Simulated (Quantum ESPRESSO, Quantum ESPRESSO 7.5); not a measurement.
# puckered SnS, 1 layer, stepped through strain along the second axis

Wanted: a table for puckered SnS, 1 layer against strain along the second axis, and what can be fitted to it.

Program: Quantum ESPRESSO 7.5. Level of theory: plane-wave DFT, PBE, GBRV ultrasoft pseudopotentials. Results are calculated unless marked as measured.

This is a report of a sequence of runs, with most program output left out.

### Step 1. The starting structure

The cell holds 4 atoms: 2 Sn and 2 S. Cell: a = 4.300 Å, b = 4.080 Å, c = 17.638 Å, α = 90.0°, β = 90.0°, γ = 90.0°. It derives from SnS. Vacuum lies along c.

Set-up: Cell and atoms are first relaxed; each strained cell is then held, the other axis too, and the atoms relax in it. A periodic run with 15 Å of vacuum in the starting cell gives the vacuum levels, and bands follow along a path.

Members -2, -1, 0, 1 and 2 took the same steps and show in the table alone.

### Step 2. Relaxing cell and ions of the reference

What the set-up leaves free in this member is relaxed.

Input file ref.relax.in:

```
&control
  prefix = 'ref.relax'
  outdir = './out'
  pseudo_dir = './pseudo'
  nstep = 80
  forc_conv_thr = 0.0004
  calculation = 'vc-relax'
  etot_conv_thr = 1e-06
/
&system
  ibrav = 0
  nat = 4
  ntyp = 2
  ecutwfc = 50
  ecutrho = 250
  occupations = 'smearing'
  smearing = 'fd'
  degauss = 0.004
/
&electrons
  conv_thr = 1e-09
  mixing_beta = 0.4
  electron_maxstep = 120
  mixing_mode = 'plain'
/
&ions
/
&cell
  cell_dofree = '2Dxy'
  press_conv_thr = 0.3
/
ATOMIC_SPECIES
  Sn  118.7100  sn_pbe_v1.4.uspp.F.UPF
  S   32.0600  s_pbe_v1.4.uspp.F.UPF
CELL_PARAMETERS angstrom
  4.30000000000000 0.00000000000000 0.00000000000000
  0.00000000000000 4.08000000000000 0.00000000000000
  0.00000000000000 0.00000000000000 17.63760000000000
ATOMIC_POSITIONS crystal
  Sn  0.060000000000 0.000000000000 0.425227922166
  S   0.440000000000 0.500000000000 0.430897627795
  S   0.940000000000 0.000000000000 0.569102372205
  Sn  0.560000000000 0.500000000000 0.574772077834
K_POINTS automatic
  8 8 1 0 0 0
```

On the command line:

```
> OMP_NUM_THREADS=1 mpirun -n 4 pw.x -nk 4 -in ref.relax.in > ref.relax.out
```

The job ended after 21 min (4 MPI ranks of Intel Xeon Platinum 8259CL at 2.50GHz (Skylake/Cascade Lake), shared host; peak memory 1.1 GiB; 84 min of CPU time).

Relaxation path (22 of 23):

| step | energy less that of the first step (eV) | largest force (eV/Å) | volume (Å³) |
| --- | --- | --- | --- |
| 1 | 0.0000 | 0.8234 | 309.43 |
| 2 | -0.0456 | 0.6581 | 310.42 |
| 3 | -0.0832 | 0.4937 | 311.33 |
| 4 | -0.1194 | 0.2734 | 312.43 |
| 5 | -0.1380 | 0.1487 | 313.24 |
| 6 | -0.1414 | 0.1334 | 312.97 |
| 7 | -0.1467 | 0.1063 | 311.91 |
| 8 | -0.1541 | 0.0685 | 309.56 |
| 9 | -0.1607 | 0.0840 | 305.73 |
| 10 | -0.1632 | 0.1024 | 303.66 |
| 11 | -0.1659 | 0.1080 | 301.61 |
| 13 | -0.1682 | 0.0523 | 300.57 |
| 14 | -0.1687 | 0.0292 | 300.51 |
| 15 | -0.1690 | 0.0378 | 300.39 |
| 16 | -0.1693 | 0.0387 | 300.20 |
| 17 | -0.1696 | 0.0337 | 299.95 |
| 18 | -0.1701 | 0.0322 | 299.76 |
| 19 | -0.1704 | 0.0190 | 299.83 |
| 20 | -0.1706 | 0.0081 | 300.07 |
| 21 | -0.1706 | 0.0071 | 300.19 |
| 22 | -0.1706 | 0.0062 | 300.24 |
| 23 | -0.1479 | 0.0063 | 300.24 |

| cell as run | before | after | change |
| --- | --- | --- | --- |
| a (Å) | 4.300 | 4.207 | -2.2 % |
| b (Å) | 4.080 | 4.047 | -0.8 % |

The atoms that moved most (Å, along periodic axes as changes of fractional coordinates times the final cell, across vacuum about the mean position):

| atom | dx | dy | dz | length |
| --- | --- | --- | --- | --- |
| Sn1 | -0.117 | 0.000 | -0.134 | 0.178 |
| Sn4 | -0.117 | 0.000 | 0.134 | 0.178 |
| S2 | 0.117 | 0.000 | 0.094 | 0.150 |
| S3 | 0.117 | 0.000 | -0.094 | 0.150 |

Final coordinates:

```xyz
4
Lattice="4.2065 0.0000 0.0000 0.0000 4.0467 0.0000 0.0000 0.0000 17.6376" Properties=species:S:1:pos:R:3
Sn    0.1356    0.0000    7.3659
S     1.9677    2.0234    7.6936
S     4.0709    0.0000    9.9440
Sn    2.2389    2.0234   10.2717
```

 The last row is no step: it is a fresh SCF in the final cell with a new plane-wave basis, +23 meV from the row before, a sign that the cell is biased by the basis (Pulay stress).

This step gave:

| Item | Value |
| --- | --- |
| free energy | -4990.6357 eV |
| Fermi energy | 0.262 eV |

### Step 3. Relaxing the ions, -4 %

Input file m0.relax.in:

```
&control
  prefix = 'm0.relax'
  outdir = './out'
  pseudo_dir = './pseudo'
  nstep = 40
  forc_conv_thr = 0.0003
  calculation = 'relax'
  tstress = .true.
/
&system
  ibrav = 0
  nat = 4
  ntyp = 2
  ecutwfc = 50
  ecutrho = 250
  occupations = 'smearing'
  smearing = 'fd'
  degauss = 0.002
/
&electrons
  conv_thr = 1e-09
  mixing_beta = 0.4
  electron_maxstep = 120
  mixing_mode = 'plain'
/
&ions
/
ATOMIC_SPECIES
  Sn  118.7100  sn_pbe_v1.4.uspp.F.UPF
  S   32.0600  s_pbe_v1.4.uspp.F.UPF
CELL_PARAMETERS angstrom
  4.20653114400000 0.00000000000000 0.00000000000000
  0.00000000000000 3.88487897664000 0.00000000000000
  0.00000000000000 0.00000000000000 17.63760000000000
ATOMIC_POSITIONS crystal
  Sn  0.032237732800 0.000000000000 0.417624779700
  S   0.467762267200 0.500000000000 0.436205084800
  S   0.967762267200 0.000000000000 0.563794915200
  Sn  0.532237732800 0.500000000000 0.582375220300
K_POINTS automatic
  8 8 1 0 0 0
```

On the command line:

```
> OMP_NUM_THREADS=1 mpirun -n 4 pw.x -nk 4 -in m0.relax.in > m0.relax.out
```

It took 14 min on 4 MPI ranks; peak memory 1 GiB; 57 min of CPU time.

Relaxation path:

| step | energy less that of the first step (eV) | largest force (eV/Å) |
| --- | --- | --- |
| 1 | 0.0000 | 0.2040 |
| 2 | -0.0019 | 0.1749 |
| 3 | -0.0037 | 0.1456 |
| 4 | -0.0060 | 0.1049 |
| 5 | -0.0083 | 0.0779 |
| 6 | -0.0099 | 0.0930 |
| 7 | -0.0104 | 0.0891 |
| 8 | -0.0109 | 0.0787 |
| 9 | -0.0115 | 0.0582 |
| 10 | -0.0121 | 0.0282 |
| 11 | -0.0122 | 0.0307 |
| 12 | -0.0123 | 0.0371 |
| 13 | -0.0125 | 0.0440 |
| 14 | -0.0128 | 0.0472 |
| 15 | -0.0132 | 0.0396 |
| 16 | -0.0134 | 0.0209 |
| 17 | -0.0135 | 0.0034 |

The atoms that moved most (Å):

| atom | dx | dy | dz | length |
| --- | --- | --- | --- | --- |
| Sn4 | -0.008 | 0.000 | 0.063 | 0.064 |
| Sn1 | -0.008 | 0.000 | -0.063 | 0.064 |
| S3 | 0.008 | 0.000 | -0.054 | 0.055 |
| S2 | 0.008 | 0.000 | 0.054 | 0.055 |

Final coordinates:

```cif
data_structure
_symmetry_space_group_name_H-M 'P 1'
_symmetry_Int_Tables_number 1
_cell_length_a 4.2065
_cell_length_b 3.8849
_cell_length_c 17.6376
_cell_angle_alpha 90.000
_cell_angle_beta 90.000
_cell_angle_gamma 90.000
_cell_volume 288.23
loop_
_atom_site_label
_atom_site_type_symbol
_atom_site_fract_x
_atom_site_fract_y
_atom_site_fract_z
_atom_site_occupancy
Sn1 Sn 0.03036 0.00000 0.41405 1
S2 S 0.46964 0.50000 0.43929 1
S3 S 0.96964 0.00000 0.56071 1
Sn4 Sn 0.53036 0.50000 0.58595 1
```

The relaxation lowers the energy by 3 meV an atom.

This step gave:

* free energy: -4990.5692 eV
* Fermi energy: 0.3952 eV

### Step 4. Self-consistent run, -4 %

The self-consistent run of this member.

Input file m0.scf.in:

```
&control
  prefix = 'm0.scf'
  outdir = './out'
  pseudo_dir = './pseudo'
  calculation = 'scf'
  tprnfor = .true.
/
&system
  ibrav = 0
  nat = 4
  ntyp = 2
  ecutwfc = 40
  ecutrho = 200
  occupations = 'smearing'
  smearing = 'fd'
  degauss = 0.002
  nbnd = 24
/
&electrons
  conv_thr = 1e-09
  mixing_beta = 0.4
  electron_maxstep = 120
  mixing_mode = 'plain'
/
ATOMIC_SPECIES
  Sn  118.7100  sn_pbe_v1.4.uspp.F.UPF
  S   32.0600  s_pbe_v1.4.uspp.F.UPF
CELL_PARAMETERS angstrom
  4.20653114400000 0.00000000000000 0.00000000000000
  0.00000000000000 3.88487897664000 0.00000000000000
  0.00000000000000 0.00000000000000 17.63760000000000
ATOMIC_POSITIONS crystal
  Sn  0.030362402600 0.000000000000 0.414050538000
  S   0.469637597400 0.500000000000 0.439289096800
  S   0.969637597400 0.000000000000 0.560710903200
  Sn  0.530362402600 0.500000000000 0.585949462000
K_POINTS automatic
  8 8 1 0 0 0
```

On the command line:

```
> OMP_NUM_THREADS=1 mpirun -n 4 pw.x -nk 4 -in m0.scf.in > m0.scf.out
```

The job ended after 38 s (4 MPI ranks; peak memory 0.55 GiB).

Read from the output:

| Property | Result |
| --- | --- |
| free energy | -4990.3971 eV |
| Fermi energy | 0.398 eV |
| valence top, on the run's zero | -0.1620 eV |
| conduction bottom, on the run's zero | 1.032 eV |
| gap by band count | 1.194 eV |

### Step 5. Electrostatic potential, -4 %

plot_num = 11 writes the bare and Hartree potential, from which vacuum levels or, in a crystal, the mean potential are read.

Input file m0.pot.in:

```
&inputpp
  prefix = 'm0.scf'
  outdir = './out'
  filplot = 'm0.pot.dat'
  plot_num = 11
/
```

On the command line:

```
> OMP_NUM_THREADS=1 mpirun -n 4 pp.x -in m0.pot.in > m0.pot.out
```

Wall time 1.7 s (4 MPI ranks); peak memory 0.11 GiB.

Read from the output:

```
slope of the potential above                                          : 1.81e-4 eV/Å
upper vacuum line continued to the top atoms, over the valence top    : 4.374 eV
slope of the potential below                                          : -1.23e-4 eV/Å
lower vacuum line continued to the bottom atoms, over the valence top : 4.374 eV
vacuum level at the upper face over the valence top of the mesh       : 4.375 eV
vacuum level at the lower face over the valence top of the mesh       : 4.375 eV
```

Electrostatic potential energy of an electron; zero at the highest filled level of the SCF mesh. Potential energy, planar mean against z:

z (Å), potential energy, planar mean (eV) and a bar from the least value:
```
        0        4.4 ##############################
        1        4.4 ##############################
        2        4.4 ##############################
        3        4.4 ##############################
        4        4.4 ##############################
        5        4.3 ##############################
        6        3.2 ############################
        7       -8.0 ###########
        8       -9.3 ########
        9        1.6 ##########################
       10      -14.6 
       11       -2.1 ####################
       12        3.9 #############################
       13        4.3 ##############################
       14        4.4 ##############################
       15        4.4 ##############################
       16        4.4 ##############################
       17        4.4 ##############################
```

### Step 6. Bands along a path, -4 %

Bands along a path place the edges.

m0.bands.in, as its differences from the input of step 4:

```diff
@@ -1,7 +1,6 @@
 &control
-  prefix = 'm0.scf'
+  prefix = 'm0.bands'
   outdir = './out'
   pseudo_dir = './pseudo'
-  calculation = 'scf'
-  tprnfor = .true.
+  calculation = 'bands'
 /
@@ -16,6 +15,6 @@
   degauss = 0.002
-  nbnd = 24
+  nbnd = 26
 /
 &electrons
-  conv_thr = 1e-09
+  conv_thr = 1e-07
   mixing_beta = 0.4
@@ -36,3 +35,8 @@
   Sn  0.530362402600 0.500000000000 0.585949462000
-K_POINTS automatic
-  8 8 1 0 0 0
+K_POINTS crystal_b
+5
+  0.0000000000 0.0000000000 0.0000000000 12
+  0.5000000000 0.0000000000 0.0000000000 12
+  0.5000000000 0.5000000000 0.0000000000 12
+  0.0000000000 0.5000000000 0.0000000000 12
+  0.0000000000 0.0000000000 0.0000000000 1
```

On the command line:

```
> cp -r out/m0.scf.save out/m0.bands.save
> cp out/m0.scf.xml out/m0.bands.xml
> OMP_NUM_THREADS=1 mpirun -n 4 pw.x -nk 4 -in m0.bands.in > m0.bands.out
```

Wall time 51 s (4 MPI ranks); peak memory 0.44 GiB; 3.4 min of CPU time.

This step gave:

- valence top, on the run's zero: -0.1621 eV

Band numbers count within the set of bands kept for display. The electronic bands at the labelled points (eV, zero at the highest filled level of the SCF mesh; v1 is the highest filled band, c1 the lowest empty one):

| point | v4 | v3 | v2 | v1 | c1 | c2 | c3 | c4 |
| --- | --- | --- | --- | --- | --- | --- | --- | --- |
| Γ | -3.03 | -2.08 | -1.68 | -0.11 | 1.19 | 3.39 | 3.59 | 4.36 |
| halfway | -2.63 | -1.53 | -0.70 | -0.56 | 1.86 | 2.45 | 3.57 | 3.71 |
| X | -1.78 | -1.78 | -0.42 | -0.42 | 2.18 | 2.18 | 3.15 | 3.15 |
| halfway | -2.39 | -2.39 | -1.43 | -1.43 | 2.57 | 2.57 | 4.05 | 4.05 |
| S | -3.57 | -3.57 | -1.74 | -1.74 | 3.43 | 3.43 | 4.24 | 4.24 |
| halfway | -2.47 | -2.47 | -1.58 | -1.58 | 2.40 | 2.40 | 3.63 | 3.63 |
| Y | -2.03 | -2.03 | -0.75 | -0.75 | 1.56 | 1.56 | 2.54 | 2.54 |
| halfway | -2.75 | -1.84 | -0.84 | -0.57 | 1.82 | 2.19 | 3.20 | 3.69 |
| Γ | -3.03 | -2.08 | -1.68 | -0.11 | 1.19 | 3.39 | 3.59 | 4.36 |

Along this path the valence top lies near X and the conduction bottom at Γ.

### Step 7. Relaxation with pw.x, -3 %

Input file m1.relax.in:

```
&control
  prefix = 'm1.relax'
  outdir = './out'
  pseudo_dir = './pseudo'
  nstep = 40
  forc_conv_thr = 0.0003
  calculation = 'relax'
  tstress = .true.
/
&system
  ibrav = 0
  nat = 4
  ntyp = 2
  ecutwfc = 50
  ecutrho = 250
  occupations = 'smearing'
  smearing = 'fd'
  degauss = 0.002
/
&electrons
  conv_thr = 1e-09
  mixing_beta = 0.4
  electron_maxstep = 120
  mixing_mode = 'plain'
/
&ions
/
ATOMIC_SPECIES
  Sn  118.7100  sn_pbe_v1.4.uspp.F.UPF
  S   32.0600  s_pbe_v1.4.uspp.F.UPF
CELL_PARAMETERS angstrom
  4.20653114400000 0.00000000000000 0.00000000000000
  0.00000000000000 3.92534646598000 0.00000000000000
  0.00000000000000 0.00000000000000 17.63760000000000
ATOMIC_POSITIONS crystal
  Sn  0.032237732800 0.000000000000 0.417624779700
  S   0.467762267200 0.500000000000 0.436205084800
  S   0.967762267200 0.000000000000 0.563794915200
  Sn  0.532237732800 0.500000000000 0.582375220300
K_POINTS automatic
  8 8 1 0 0 0
```

On the command line:

```
> OMP_NUM_THREADS=1 mpirun -n 4 pw.x -nk 4 -in m1.relax.in > m1.relax.out
```

Wall time 15 min (4 MPI ranks); peak memory 1 GiB; 60 min of CPU time.

Step by step:

| step | energy less that of the first step (eV) | largest force (eV/Å) |
| --- | --- | --- |
| 1 | 0.0000 | 0.1502 |
| 2 | -0.0010 | 0.1273 |
| 3 | -0.0020 | 0.1078 |
| 4 | -0.0033 | 0.0779 |
| 5 | -0.0045 | 0.0569 |
| 6 | -0.0054 | 0.0669 |
| 7 | -0.0056 | 0.0633 |
| 8 | -0.0059 | 0.0550 |
| 9 | -0.0062 | 0.0391 |
| 10 | -0.0064 | 0.0182 |
| 11 | -0.0065 | 0.0203 |
| 12 | -0.0065 | 0.0223 |
| 13 | -0.0066 | 0.0241 |
| 14 | -0.0067 | 0.0254 |
| 15 | -0.0068 | 0.0251 |
| 16 | -0.0069 | 0.0210 |
| 17 | -0.0070 | 0.0129 |
| 18 | -0.0070 | 0.0052 |

The atoms that moved most (Å):

| atom | dx | dy | dz | length |
| --- | --- | --- | --- | --- |
| Sn1 | -0.008 | 0.000 | -0.044 | 0.044 |
| Sn4 | -0.008 | 0.000 | 0.044 | 0.044 |
| S2 | 0.008 | 0.000 | 0.037 | 0.038 |
| S3 | 0.008 | 0.000 | -0.037 | 0.038 |

The relaxed structure:

```xyz
4
Lattice="4.2065 0.0000 0.0000 0.0000 3.9253 0.0000 0.0000 0.0000 17.6376" Properties=species:S:1:pos:R:3
Sn    0.1280    0.0000    7.3223
S     1.9753    1.9627    7.7307
S     4.0786    0.0000    9.9069
Sn    2.2312    1.9627   10.3153
```

The relaxation lowers the energy by 2 meV an atom.

Numbers from this step:

| Quantity | Value |
| --- | --- |
| free energy | -4990.5926 eV |
| Fermi energy | 0.4159 eV |

### Step 8. Ground state, -3 %

Input file m1.scf.in:

```
&control
  prefix = 'm1.scf'
  outdir = './out'
  pseudo_dir = './pseudo'
  calculation = 'scf'
  tprnfor = .true.
/
&system
  ibrav = 0
  nat = 4
  ntyp = 2
  ecutwfc = 40
  ecutrho = 200
  occupations = 'smearing'
  smearing = 'fd'
  degauss = 0.002
  nbnd = 24
/
&electrons
  conv_thr = 1e-09
  mixing_beta = 0.4
  electron_maxstep = 120
  mixing_mode = 'plain'
/
ATOMIC_SPECIES
  Sn  118.7100  sn_pbe_v1.4.uspp.F.UPF
  S   32.0600  s_pbe_v1.4.uspp.F.UPF
CELL_PARAMETERS angstrom
  4.20653114400000 0.00000000000000 0.00000000000000
  0.00000000000000 3.92534646598000 0.00000000000000
  0.00000000000000 0.00000000000000 17.63760000000000
ATOMIC_POSITIONS crystal
  Sn  0.030421339200 0.000000000000 0.415154219600
  S   0.469578660800 0.500000000000 0.438307235700
  S   0.969578660800 0.000000000000 0.561692764300
  Sn  0.530421339200 0.500000000000 0.584845780400
K_POINTS automatic
  8 8 1 0 0 0
```

On the command line:

```
> OMP_NUM_THREADS=1 mpirun -n 4 pw.x -nk 4 -in m1.scf.in > m1.scf.out
```

Run time: 39 s. Hardware: 4 MPI ranks; peak memory 0.61 GiB; 2.6 min of CPU time.

Read from the output:

* free energy: -4990.4203 eV
* Fermi energy: 0.4199 eV
* valence top, on the run's zero: -0.2290 eV
* conduction bottom, on the run's zero: 1.029 eV
* gap by band count: 1.258 eV

### Step 9. Relaxation with pw.x, 3 %

Input file m7.relax.in:

```
&control
  prefix = 'm7.relax'
  outdir = './out'
  pseudo_dir = './pseudo'
  nstep = 40
  forc_conv_thr = 0.0003
  calculation = 'relax'
  tstress = .true.
/
&system
  ibrav = 0
  nat = 4
  ntyp = 2
  ecutwfc = 50
  ecutrho = 250
  occupations = 'smearing'
  smearing = 'fd'
  degauss = 0.002
/
&electrons
  conv_thr = 1e-09
  mixing_beta = 0.4
  electron_maxstep = 120
  mixing_mode = 'plain'
/
&ions
/
ATOMIC_SPECIES
  Sn  118.7100  sn_pbe_v1.4.uspp.F.UPF
  S   32.0600  s_pbe_v1.4.uspp.F.UPF
CELL_PARAMETERS angstrom
  4.20653114400000 0.00000000000000 0.00000000000000
  0.00000000000000 4.16815140202000 0.00000000000000
  0.00000000000000 0.00000000000000 17.63760000000000
ATOMIC_POSITIONS crystal
  Sn  0.032237732800 0.000000000000 0.417624779700
  S   0.467762267200 0.500000000000 0.436205084800
  S   0.967762267200 0.000000000000 0.563794915200
  Sn  0.532237732800 0.500000000000 0.582375220300
K_POINTS automatic
  8 8 1 0 0 0
```

On the command line:

```
> OMP_NUM_THREADS=1 mpirun -n 4 pw.x -nk 4 -in m7.relax.in > m7.relax.out
```

It took 13 min on 4 MPI ranks; peak memory 1.1 GiB; 53 min of CPU time.

The steps of the relaxation:

| step | energy less that of the first step (eV) | largest force (eV/Å) |
| --- | --- | --- |
| 1 | 0.0000 | 0.1425 |
| 2 | -0.0009 | 0.1248 |
| 3 | -0.0017 | 0.1038 |
| 4 | -0.0028 | 0.0756 |
| 5 | -0.0039 | 0.0573 |
| 6 | -0.0047 | 0.0693 |
| 7 | -0.0049 | 0.0633 |
| 8 | -0.0052 | 0.0521 |
| 9 | -0.0055 | 0.0331 |
| 10 | -0.0056 | 0.0134 |
| 11 | -0.0057 | 0.0143 |
| 12 | -0.0057 | 0.0147 |
| 13 | -0.0057 | 0.0149 |
| 14 | -0.0058 | 0.0143 |
| 15 | -0.0058 | 0.0124 |
| 16 | -0.0059 | 0.0078 |

The atoms that moved most (Å):

| atom | dx | dy | dz | length |
| --- | --- | --- | --- | --- |
| Sn4 | 0.009 | 0.000 | -0.036 | 0.037 |
| Sn1 | 0.009 | 0.000 | 0.036 | 0.037 |
| S3 | -0.009 | 0.000 | 0.028 | 0.030 |
| S2 | -0.009 | 0.000 | -0.028 | 0.030 |

The relaxation lowers the energy by 1 meV an atom.

Read from the output:

```
free energy  : -4990.6395 eV
Fermi energy : 0.086 eV
```

(Part 1 of 2 ends here.)

[Logs are printed without paths, hosts, clocks, repeated set-up lines and the standing remarks that a program may print on its own settings, such as how far it seeks lower states.]

[Hosts, paths, dates, database ids (printed as entryN), source tags and the programs' standing remarks are cut or masked in the printed files.]

[Maps of the electrostatic potential energy from the unnamed code leave out the sawtooth potential of an applied field or a dipole correction, so their vacuum need not be flat; planar profiles and work functions include it.]
